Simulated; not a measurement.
## Scatterers in a linear C chain

Which defect blocks the current most, and in which spin?

Main program and level: unnamed code; DFT RPBE, plane waves, PAW; relaxation of a chain's period, in the first sound run; inputs show where later runs differ.

### Step 1. Set-up

The cell holds 1 atom: 1 C. Cell: a = 7.500 Å, b = 7.500 Å, c = 1.414 Å, α = 90.0°, β = 90.0°, γ = 90.0°. Vacuum lies along a and b. The structure's axis is c.

### Step 2. The relaxed wire

Band widths follow the bond lengths, so the chain is relaxed first. The atoms and the third cell vector are free; the box across stays fixed as vacuum. Moments are seeded so that a magnetic state can form if it lies lower. A Fermi-Dirac smearing is set since the result may be a metal. The pressure printed is a third of the stress's trace over the whole box, vacuum included; only the stress along the axis is relaxed.

The input, input.yaml:

```yaml
crystal:
  lattice:
    - [7.5, 0.0, 0.0]
    - [0.0, 7.5, 0.0]
    - [0.0, 0.0, 1.4136]
  atoms:
    - { symbol: C, position: [0.5, 0.5, 0.0], spin: 0.3 }
magnetization:
  spin_polarized: true
kpoints:
  mp_grid: { grid: [1, 1, 57] }
scf:
  occupations: { method: fermi_dirac, width: 0.05 }
hamiltonian:
  xc: rpbe
relax:
  cell: { fix: [a, b, alpha, beta, gamma] }
  max_steps: 60
```

The run is started by

```sh
$ dft run input.yaml --threads 4 --pin off --max-ram 8192MiB --backend cpu --events-out ev --progress --plain --runs-dir out
```

Numbers of over 12 decimals in the logs are rounded to 6 here.

The program printed:

```text
Engine: dft, x86_64-unknown-linux-gnu
Pseudopotentials: kind: paw
Pseudopotential: C, paw, valence charge 4, recommended cutoff 420 eV (normal), C.paw
Functional definition: RPBE
  parameter kappa = 0.804
  parameter beta = 0.066725
  exchange = rpbe_x(kappa = kappa, mu = beta*pi^2/3)
  correlation = pbe_c(beta = beta)
Crystal: 1 atoms, lattice volume = 79.515 Å³
Basis set: ecut = 420 eV, 1581 PW (Γ), exchange–correlation on 108×108×20 points (8 copies of the dense FFT grid, shifted against one another)
Bands: 7, of which v1, the nominal top of the filled ones, is band 2 counted from 1 (1 counted from 0)
Symmetry: 16 space group operations
Space group: P4/mmm (ITA 123), of the structure as read, at distance tolerance 4.3e-5 Å
Magnetic group: BNS 123.339 (UNI 999), of the structure as read, at distance tolerance 4.3e-5 Å
k-points: 29 of 57
Non-local potential: C, projectors of the file, l = 0: 2, l = 1: 2, l = 2: 1
PAW form: soft (Blöchl's): semilocal exchange-correlation on the pseudo side does not see the compensation charge
PAW frozen core: C, regenerated for the run's functional, and the local potential with it (the file was generated under x = pbe(κ = 0.804, μ = 0.219515), c = pbe(β = 0.066725))
PAW one-centre angular grid: C, 110 points (default); XC on 64 Gauss nodes
Initial density: superposition of atomic densities (neutral atoms: chi_scale 0, normalization atom)
Starting moments: Σ|m| = 0.3 μB on 1 of 1 site
Initial wavefunctions: pseudopotential atomic-orbital guess
Functional: x = rpbe, c = pbe(β = 0.066725)
SCF iter   1: F=—  HF=-251.133763 eV  |F-HF|=—  |Δ(HF+E_count)|=         —  Δρ=1.97e-2 (↑1.32e-2 ↓1.97e-2)  dr2=7.22e-1  dr2_m=2.93e-2  M=0.042 μB ∫|m|=0.044 μB  β_m=0.30  ethr=3.10e-3  ⟨swp⟩=6.3  Hψ=3240  notcnv=0
preconditioner: auto → none  [insulator: Δε(μ)=0.443 eV  Ē_g=16.022 eV  σ=0.050 eV  W_gap=0.55  n_scr=8 (ndim 8)  ℏωp=7.2 eV  f_vac=0.680  D(μ)=0.42/eV (n_scr^D=4)  ε∞_Penn≈1.2]
SCF iter   2: F=—  HF=-250.938521 eV  |F-HF|=—  |Δ(HF+E_count)|=   1.95e-1  Δρ=1.21e-2 (↑8.27e-3 ↓1.21e-2)  dr2=2.14e-1  dr2_m=1.57e-2  M=0.036 μB ∫|m|=0.037 μB  β_m=0.30  ethr=3.10e-3  ⟨swp⟩=3.0  Hψ=1234  notcnv=0  defer=31
SCF iter   3: F=—  HF=-250.872815 eV  |F-HF|=—  |Δ(HF+E_count)|=   6.57e-2  Δρ=4.55e-3 (↑4.55e-3 ↓3.73e-3)  dr2=8.24e-3  dr2_m=7.97e-3  M=0.034 μB ∫|m|=0.035 μB  β_m=0.30  ethr=3.10e-3  ⟨swp⟩=2.2  Hψ=727  notcnv=0  defer=31
SCF iter   4: F=—  HF=-250.876188 eV  |F-HF|=—  |Δ(HF+E_count)|=   3.37e-3  Δρ=2.62e-3 (↑2.14e-3 ↓2.62e-3)  dr2=5.49e-4  dr2_m=4.04e-3  M=0.033 μB ∫|m|=0.033 μB  β_m=0.30  ethr=2.06e-4  ⟨swp⟩=2.8  Hψ=714  notcnv=0  defer=43
SCF iter   5: F=—  HF=-250.877745 eV  |F-HF|=—  |Δ(HF+E_count)|=   1.56e-3  Δρ=1.74e-3 (↑1.74e-3 ↓1.72e-3)  dr2=5.71e-6  dr2_m=2.18e-3  M=0.030 μB ∫|m|=0.030 μB  β_m=0.30  ethr=1.37e-5  ⟨swp⟩=2.7  Hψ=577  notcnv=0  defer=43
SCF iter   6: F=—  HF=-250.878695 eV  |F-HF|=—  |Δ(HF+E_count)|=   9.50e-4  Δρ=1.30e-3 (↑1.29e-3 ↓1.30e-3)  dr2=7.72e-7  dr2_m=1.22e-3  M=0.027 μB ∫|m|=0.027 μB  β_m=0.30  ethr=1.43e-7  ⟨swp⟩=2.1  Hψ=751  notcnv=0  defer=43
SCF iter   7: F=—  HF=-250.879226 eV  |F-HF|=—  |Δ(HF+E_count)|=   5.31e-4  Δρ=9.94e-4 (↑9.94e-4 ↓9.94e-4)  dr2=3.81e-9  dr2_m=7.20e-4  M=0.024 μB ∫|m|=0.024 μB  β_m=0.30  ethr=1.93e-8  ⟨swp⟩=2.2  Hψ=507  notcnv=0  defer=43
Mixer restart at iter 7: flushing history
spin-set hold released at iteration 7 (site moments contracting): the magnetisation degrees of freedom join the quasi-Newton model from the next iteration; the mixer history was flushed
SCF iter   8: F=—  HF=-250.879542 eV  |F-HF|=—  |Δ(HF+E_count)|=   3.16e-4  Δρ=7.77e-4 (↑7.77e-4 ↓7.77e-4)  dr2=1.84e-9  dr2_m=4.40e-4  M=0.021 μB ∫|m|=0.021 μB  β_m=0.60  ethr=9.53e-11  ⟨swp⟩=3.3  Hψ=632  notcnv=0  defer=43
SCF iter   9: F=—  HF=-250.880099 eV  |F-HF|=—  |Δ(HF+E_count)|=   5.56e-4  Δρ=1.77e-4 (↑1.77e-4 ↓1.77e-4)  dr2=6.32e-11  dr2_m=2.28e-5  M=0.007 μB ∫|m|=0.007 μB  β_m=0.82  ethr=4.59e-11  ⟨swp⟩=4.1  Hψ=835  notcnv=0  defer=43
SCF iter  10: F=—  HF=-250.880134 eV  |F-HF|=—  |Δ(HF+E_count)|=   3.56e-5  Δρ=3.86e-5 (↑3.86e-5 ↓3.86e-5)  dr2=5.25e-11  dr2_m=1.09e-6  M=0.001 μB ∫|m|=0.001 μB  β_m=0.91  ethr=1.58e-12  ⟨swp⟩=4.8  Hψ=801  notcnv=0  defer=43
SCF iter  11: F=—  HF=-250.880136 eV  |F-HF|=—  |Δ(HF+E_count)|=   2.10e-6  Δρ=3.50e-6 (↑3.50e-6 ↓3.33e-6)  dr2=5.61e-11  dr2_m=8.48e-9  M=-0.000 μB ∫|m|=0.000 μB  β_m=0.96  ethr=1.31e-12  ⟨swp⟩=4.6  Hψ=979  notcnv=0
SCF iter  12: F=—  HF=-250.880136 eV  |F-HF|=—  |Δ(HF+E_count)|=   1.20e-8  Δρ=4.56e-7 (↑4.56e-7 ↓3.50e-7)  dr2=4.67e-11  dr2_m=1.13e-10  M=0.000 μB ∫|m|=0.000 μB  β_m=0.83  ethr=1.31e-12  ⟨swp⟩=3.1  Hψ=799  notcnv=0
SCF iter  13: F=—  HF=-250.880136 eV  |F-HF|=—  |Δ(HF+E_count)|=  2.24e-10  Δρ=1.20e-7 (↑8.98e-8 ↓1.20e-7)  dr2=3.36e-12  dr2_m=7.62e-12  M=0.000 μB ∫|m|=0.000 μB  β_m=0.74  ethr=1.17e-12  ⟨swp⟩=2.0  Hψ=679  notcnv=0
SCF iter  14: F=-250.880136 eV  HF=-250.880136 eV  |F-HF|=3.13e-13  |Δ(HF+E_count)|=  1.66e-11  Δρ=1.89e-8 (↑1.71e-8 ↓1.89e-8)  dr2=1.40e-14  dr2_m=2.32e-13  M=0.000 μB ∫|m|=0.000 μB  ethr=1.00e-12  ⟨swp⟩=2.0  Hψ=641  notcnv=0
WARN: the starting moments were not kept: the SCF closed with an absolute magnetisation of 8.8e-7 μB, where they sum to 0.3 μB in size (1 site). That is at most 0.1 of that sum. Measured as dr2_m measures the in/out step, that magnetisation stands 4.0e-13 eV from none, at or under the dr2_threshold of 1.0e-7 eV: it is no larger than a step whose dr2_m would equal this threshold. The system may hold no moment; this SC [...]
SCF 1 converged in 14 iterations: F = -250.880136 eV  dr2 = 1.40e-14
  greatest PAW one-centre occupation: 0.631 electrons in one spin orbital (limit 2), on the C atom at site 0 (counted from 0), in its partial waves of l = 0
relax step   1: F+E_penalty+E_count = -250.88013638 eV  Δ(F+E_penalty+E_count) = +0.000e0 eV  max|allowed force component| = 0.000e0 eV/Å  Δτ_max = 0.0000 Å  P = -6.378 GPa  Ω = 79.515 Å³  fix = [a, b, alpha, beta, gamma]  reactions: a +0.021, b +0.021 GPa  (14 SCF iters, dr2 threshold 1.00e-7 eV, accepted)
Crystal: 1 atoms, lattice volume = 75.639 Å³
Basis set: ecut = 420 eV, 1501 PW (Γ), exchange–correlation on 108×108×20 points (8 copies of the dense FFT grid, shifted against one another)
Initial density: handed on by an earlier stage of this run
Starting moments: Σ|m| = 0.3 μB on 1 of 1 site; this step starts from the density that it was given
Initial wavefunctions: those handed on with the density
iter 1 solved again at ethr=1.70e-3 eV; its pass at ethr=3.10e-3 eV (dr2=6.80e-2 eV) is discarded
[...]
iter 6 did not close the SCF: its close was put off for a magnetic moment that had not settled (scf_convergence_deferred on its scf_iter line)
SCF iter   6: F=-251.357437 eV  HF=-251.357437 eV  |F-HF|=1.62e-8  |Δ(HF+E_count)|=   4.91e-7  Δρ=6.39e-6 (↑4.36e-6 ↓6.39e-6)  dr2=4.71e-9  dr2_m=1.65e-8  M=0.000 μB ∫|m|=0.000 μB  β_m=0.96  ethr=3.22e-10  ⟨swp⟩=4.2  Hψ=950  notcnv=0
iter 7 did not close the SCF: its close was put off for a magnetic moment that had not settled (scf_convergence_deferred on its scf_iter line)
SCF iter   7: F=-251.357437 eV  HF=-251.357437 eV  |F-HF|=7.81e-11  |Δ(HF+E_count)|=   3.50e-8  Δρ=7.08e-7 (↑7.08e-7 ↓4.10e-7)  dr2=1.47e-10  dr2_m=1.43e-10  M=0.000 μB ∫|m|=0.000 μB  β_m=0.94  ethr=1.18e-10  ⟨swp⟩=1.6  Hψ=1174  notcnv=0
SCF iter   8: F=-251.357437 eV  HF=-251.357437 eV  |F-HF|=3.13e-13  |Δ(HF+E_count)|=  2.59e-10  Δρ=7.70e-8 (↑7.70e-8 ↓2.97e-8)  dr2=2.24e-12  dr2_m=8.85e-13  M=0.000 μB ∫|m|=0.000 μB  ethr=3.68e-12  ⟨swp⟩=1.0  Hψ=1100  notcnv=0
the starting moments were not kept: the SCF closed with an absolute magnetisation of 1.1e-6 μB, where they sum to 0.3 μB in size (1 site). That is at most 0.1 of that sum. Measured as dr2_m measures the in/out step, that magnetisation stands 7.7e-13 eV from none, at or under the dr2_threshold of 1.0e-7 eV: it is no larger than a step whose dr2_m would equal this threshold.
SCF 3 converged in 8 iterations: F = -251.357437 eV  dr2 = 2.24e-12
  greatest PAW one-centre occupation: 0.701 electrons in one spin orbital (limit 2), on the C atom at site 0 (counted from 0), in its partial waves of l = 0
relax step   3: F+E_penalty+E_count = -251.35743667 eV  Δ(F+E_penalty+E_count) = -1.093e-1 eV  max|allowed force component| = 0.000e0 eV/Å  Δτ_max = 0.0000 Å  P = +0.835 GPa  Ω = 71.762 Å³  energy of the carried Pulay correction = +1.973e-3 eV  fix = [a, b, alpha, beta, gamma]  reactions: a +0.033, b +0.033 GPa  (8 SCF iters, dr2 threshold 1.00e-7 eV, accepted)
[...]
relax step   4: F+E_penalty+E_count = -251.36195796 eV  Δ(F+E_penalty+E_count) = -4.521e-3 eV  max|allowed force component| = 0.000e0 eV/Å  Δτ_max = 0.0000 Å  P = +0.010 GPa  Ω = 72.394 Å³  energy of the carried Pulay correction = +1.801e-3 eV  fix = [a, b, alpha, beta, gamma]  reactions: a +0.033, b +0.033 GPa  (7 SCF iters, dr2 threshold 1.00e-7 eV, accepted)
[...]
relax step   5: F+E_penalty+E_count = -251.36087092 eV  Δ(F+E_penalty+E_count) = +1.087e-3 eV  max|allowed force component| = 0.000e0 eV/Å  Δτ_max = 0.0000 Å  P = -0.010 GPa  Ω = 72.394 Å³  fix = [a, b, alpha, beta, gamma]  reactions: a +0.016, b +0.016 GPa  stress off target by 6.12e-2 GPa on what of the cell is left free  SCF on the basis re-selected at this cell (its energy is not comparable with the rows above)  (5 SCF iters)
[...]
relax step   6: F+E_penalty+E_count = -251.36087879 eV  Δ(F+E_penalty+E_count) = -7.872e-6 eV  max|allowed force component| = 0.000e0 eV/Å  Δτ_max = 0.0000 Å  P = +0.010 GPa  Ω = 72.378 Å³  energy of the carried Pulay correction = +4.798e-6 eV  fix = [a, b, alpha, beta, gamma]  reactions: a +0.016, b +0.016 GPa  (6 SCF iters, dr2 threshold 9.37e-9 eV, accepted)
iter 1 solved again at ethr=7.30e-8 eV; its pass at ethr=3.10e-3 eV (dr2=2.92e-6 eV) is discarded
SCF iter   1: F=—  HF=-251.360877 eV  |F-HF|=—  |Δ(HF+E_count)|=         —  Δρ=2.41e-7 (↑2.41e-7 ↓2.37e-7)  dr2=2.74e-11  dr2_m=1.30e-13  M=0.000 μB ∫|m|=0.000 μB  β_m=0.30  ethr=7.30e-8  ⟨swp⟩=3.3  Hψ=4390  notcnv=0
eigensolver tolerance schedule: the retry pair's looser diagonalisation over-reported the residual by 106711.51 of it (diagonalisation noise at an unbounded share of the residual, at the tolerance the schedule requests for it); recorded, not acted on — ethr = c·dr2/N_el stays at c = 1.0e-1
preconditioner: auto → none  [insulator: Δε(μ)=0.738 eV  Ē_g=19.003 eV  σ=0.050 eV  W_gap=0.75  n_scr=12 (ndim 8)  ℏωp=8.7 eV  f_vac=0.732  D(μ)=0.53/eV (n_scr^D=4)  ε∞_Penn≈1.2]
SCF iter   2: F=—  HF=-251.360878 eV  |F-HF|=—  |Δ(HF+E_count)|=   3.06e-7  Δρ=1.74e-7 (↑1.71e-7 ↓1.74e-7)  dr2=1.12e-11  dr2_m=1.33e-13  M=0.000 μB ∫|m|=0.000 μB  β_m=0.31  ethr=1.00e-12  ⟨swp⟩=3.3  Hψ=654  notcnv=0
SCF iter   3: F=-251.360878 eV  HF=-251.360878 eV  |F-HF|=3.84e-11  |Δ(HF+E_count)|=  3.81e-11  Δρ=1.25e-7 (↑1.22e-7 ↓1.25e-7)  dr2=4.88e-12  dr2_m=9.82e-14  M=0.000 μB ∫|m|=0.000 μB  ethr=1.00e-12  ⟨swp⟩=4.4  Hψ=977  notcnv=0
the starting moments were not kept: the SCF closed with an absolute magnetisation of 4.5e-7 μB, where they sum to 0.3 μB in size (1 site). That is at most 0.1 of that sum. Measured as dr2_m measures the in/out step, that magnetisation stands 1.2e-13 eV from none, at or under the dr2_threshold of 1.0e-11 eV: it is no larger than a step whose dr2_m would equal this threshold.
SCF 7 converged in 3 iterations: F = -251.360878 eV  dr2 = 4.88e-12
relax step   7: F+E_penalty+E_count = -251.36087757 eV  Δ(F+E_penalty+E_count) = +1.227e-6 eV  max|allowed force component| = 0.000e0 eV/Å  Δτ_max = 0.0000 Å  P = +0.010 GPa  Ω = 72.378 Å³  fix = [a, b, alpha, beta, gamma]  reactions: a +0.016, b +0.016 GPa  stress off target by 1.59e-3 GPa on what of the cell is left free  SCF on the basis re-selected at this cell (its energy is not comparable with the rows above)  (3 SCF iters)
basis re-selected at this cell: Δ(F+E_penalty+E_count) = +1.227e-6 eV, ΔP = +0.000 GPa vs the last step (what re-selecting the basis moved, of the pressure what is left beyond the Pulay correction that the steps carried, after the strain that the cell walked since its last selection, with what the two solves' SCF thresholds leave and, on support functions, any second-order correction that the steps lacked; it is no measure of the basis error at this ecutwfc). This SCF's stress stands 1.59e-3 GPa from its target on what of the cell is left free (relax.cell.stress_tol is 5.00e-2 GPa) and its largest allowed force component is 0.00e0 eV/Å (relax.f_tol is 1.00e-2 eV/Å): [rest of the remark cut]
SCF converged after 3 iterations
Magnetization: 0.0000 μB (2.0000 up, 2.0000 down)
Absolute magnetization: 0.0000 μB (∫|ρ↑−ρ↓|, with the PAW one-centre terms)
Spin contamination: 0.0000 ħ² per cell (⟨S²⟩ above its minimum at these occupations)
Per-site moments (μB) at R_I (Å): [(1.4107673145625455e-7, 0.530775)]
Free energy (F): -251.360878 eV
Harris-Foulkes:  -251.360878 eV  (|F-HF|=3.84e-11)
Internal energy: -251.356931 eV  (E = F + TS)
E sigma→0 (E₀):  -251.358904 eV
Entropy (-TS):   -0.003946 eV (-3.946 meV/atom)
Fermi energy:    -3.858382 eV
--- Per-component energies (eV) ---
  E_band       = -47.991395
  E_kinetic    = 88.162844
  E_local      = -459.813231  (includes V_loc(G=0)·N_el)
  E_nonlocal   = 27.198636
  E_hartree    = 180.253737
  E_xc         = -46.862544
  E_vxc        = -57.633364  (∫ρ·V_xc dr)
  E_paw        = -100.504069  (= ΣΔE_a)
  E_vpaw       = -6.413779  (= ΣTr[D̂ρ^β])
  E_aug_tail   = 0.000008  (compensation charges beyond the density's cutoff)
  E_ewald      = 60.222502
  E_core_change = -0.014814  (= ΣΔE_core)
  E_smearing   = -0.003946  (= −TS)
  E_closure    = -0.000000  (closes the sum)
  Σ components = -251.360878   (vs F -251.360878, Δ=0.00e0)
--- Forces (eV/Å), atoms counted from 1 ---
  atom   1  C      0.00000000    -0.00000000    -0.00000000
  max |Σ_I F_I| component: 6.31e-30 eV/Å
--- Stress (GPa, compression-positive) ---
        0.015568      -0.000000      -0.000000
       -0.000000       0.015568       0.000000
       -0.000000       0.000000      -0.001593
  P = ⅓ Tr σ = 0.0098 GPa (0.098 kbar)
--- Relaxed structure (5 steps of the walk, 5 accepted, 2 SCFs on fresh bases) ---
  F+E_penalty+E_count = -251.36087757 eV   max|allowed force component| = 0.000e0 eV/Å   (the final SCF, on the basis selected at the relaxed cell)
  cell:  # Å, volume = 72.3784 Å³
    - [7.5, 0.0, 0.0]
    - [0.0, 7.5, 0.0]
    - [0.0, 0.0, 1.286728]
  atoms:
    - { symbol: C, position: [0.5, 0.5, 0.0] }
```

The job ended after 5.3 s (4 threads of AMD EPYC 7B13 (Zen 3), shared host; peak memory 0.35 GiB; 15 s of CPU time).

Relaxation path:

```
step  energy less that of the first step (eV)  largest force component (eV/Å)  pressure (GPa)  volume (Å³)
   1                                   0.0000                          0.0000           -6.38        79.52
   2                                  -0.3680                          0.0000           -3.50        75.64
   3                                  -0.4773                          0.0000            0.84        71.76
   4                                  -0.4818                          0.0000            0.01        72.39
  5*                                  -0.4807                          0.0000           -0.01        72.39
   6                                  -0.4807                          0.0000            0.01        72.38
  7*                                  -0.4807                          0.0000            0.01        72.38
```

Relaxation steps marked * repeat the geometry before them on a plane-wave basis chosen anew for their cell, so energy and pressure can jump there.

```
cell as run  before  after  change
      c (Å)   1.414  1.287  -9.0 %
```

The relaxed structure:

```xyz
1
Lattice="7.5000 0.0000 0.0000 0.0000 7.5000 0.0000 0.0000 0.0000 1.2867" Properties=species:S:1:pos:R:3
C     3.7500    3.7500    0.0000
```

Numbers from this step:

| Quantity | Value |
| --- | --- |
| energy at zero smearing | -251.3589 eV |
| cell length along the wire | 1.287 Å |

The cell's length comes to 1.287 Å with no moment.

(Continued in part 2 of 4.)

[Logs are printed without paths, hosts, clocks, repeated set-up lines and the standing remarks that a program may print on its own settings, such as how far it seeks lower states.]

[Hosts, paths, dates, database ids (printed as entryN), source tags and the programs' standing remarks are cut or masked in the printed files.]
